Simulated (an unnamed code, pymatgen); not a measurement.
## Powder indexing, worked

A single-phase powder gives the lines below with X-rays of λ = 0.4592 Å. Its formula is BaBe3C. Its calculated density is 4.42 g/cm³.

Simulated with pymatgen: kinematic powder X-ray diffraction, neutral independent atoms without anomalous dispersion, Lorentz-polarisation factor of an unpolarised beam without monochromator; no thermal factor. Listed are lines of intensity 0.5 or more between 2° and 35°, the first 20.

| 2θ (°) | d (Å) | I |
| --- | --- | --- |
| 6.505 | 4.0470 | 77.6 |
| 9.204 | 2.8616 | 100.0 |
| 11.279 | 2.3365 | 41.0 |
| 13.031 | 2.0235 | 26.9 |
| 14.576 | 1.8099 | 43.1 |
| 15.976 | 1.6522 | 44.0 |
| 18.468 | 1.4308 | 19.8 |
| 19.599 | 1.3490 | 23.5 |
| 20.671 | 1.2798 | 20.4 |
| 21.691 | 1.2202 | 20.0 |
| 22.668 | 1.1683 | 7.1 |
| 23.607 | 1.1224 | 10.6 |
| 24.512 | 1.0816 | 23.6 |
| 26.233 | 1.0117 | 3.3 |
| 27.056 | 0.9815 | 13.3 |
| 27.856 | 0.9539 | 11.4 |
| 28.635 | 0.9284 | 7.8 |
| 29.396 | 0.9049 | 8.8 |
| 30.139 | 0.8831 | 9.1 |
| 30.865 | 0.8628 | 5.3 |

**Task.** Index the lines, give the cell and say what the absences tell of the space group.

Take 1/d² = (2 sin θ/λ)² for each line. The values are whole multiples N of one number, 0.061058 Å⁻², so the metric is cubic with N = h² + k² + l².

| 2θ (°) | 1/d² (Å⁻²) | N | hkl | a = d√N (Å) |
| --- | --- | --- | --- | --- |
| 6.505 | 0.06106 | 1 | 100 | 4.0468 |
| 9.204 | 0.12212 | 2 | 110 | 4.0470 |
| 11.279 | 0.18318 | 3 | 111 | 4.0468 |
| 13.031 | 0.24425 | 4 | 200 | 4.0468 |
| 14.576 | 0.30527 | 5 | 210 | 4.0471 |
| 15.976 | 0.36633 | 6 | 211 | 4.0471 |
| 18.468 | 0.48846 | 8 | 220 | 4.0470 |
| 19.599 | 0.54952 | 9 | 221, 300 | 4.0470 |
| 20.671 | 0.61060 | 10 | 310 | 4.0469 |
| 21.691 | 0.67161 | 11 | 311 | 4.0470 |
| 22.668 | 0.73266 | 12 | 222 | 4.0470 |
| 23.607 | 0.79374 | 13 | 320 | 4.0470 |
| 24.512 | 0.85482 | 14 | 321 | 4.0469 |
| 26.233 | 0.97689 | 16 | 400 | 4.0470 |
| 27.056 | 1.03799 | 17 | 410, 322 | 4.0470 |
| 27.856 | 1.09905 | 18 | 411, 330 | 4.0469 |
| 28.635 | 1.16008 | 19 | 331 | 4.0470 |
| 29.396 | 1.22118 | 20 | 420 | 4.0469 |
| 30.139 | 1.28225 | 21 | 421 | 4.0469 |
| 30.865 | 1.34325 | 22 | 332 | 4.0470 |

Cell: a = 4.047 Å; volume 66.3 Å³.

In the true structure no condition holds for general hkl: the lattice is primitive. The space group sets no further condition on zones or rows. Absences alone leave P23, Pm-3, P432, P-43m and Pm-3m; intensities must choose among them.

Z = ρV/(1.6605 M) = 4.42 × 66.3/(1.6605 × 176.37) = 1.00, so Z = 1.

Structure used (BaBe₃C, Pm-3m (no. 221)):

```csv
site,atom,x,y,z
1a,Ba,0,0,0
1b,C,1/2,1/2,1/2
3c,Be,1/2,1/2,0
```

A made-up structure: cell and coordinates come from a PBE relaxation of a made-up starting structure.

Measured cost of the runs behind these results (BaBe3C), all on 4 threads of Arm Neoverse V1, shared host:

| program | run | level | atoms | k-mesh | cutoff | wall time |
| --- | --- | --- | --- | --- | --- | --- |
| pymatgen | X-ray powder pattern | – | – | – | – | 1.4 s |
| unnamed code | cell relaxation | PBE | 5 | 6×6×6 | 420 eV | 6 s |

[Logs are printed without paths, hosts, clocks, repeated set-up lines and the standing remarks that a program may print on its own settings, such as how far it seeks lower states.]

[A formula made up here can match a known compound.]
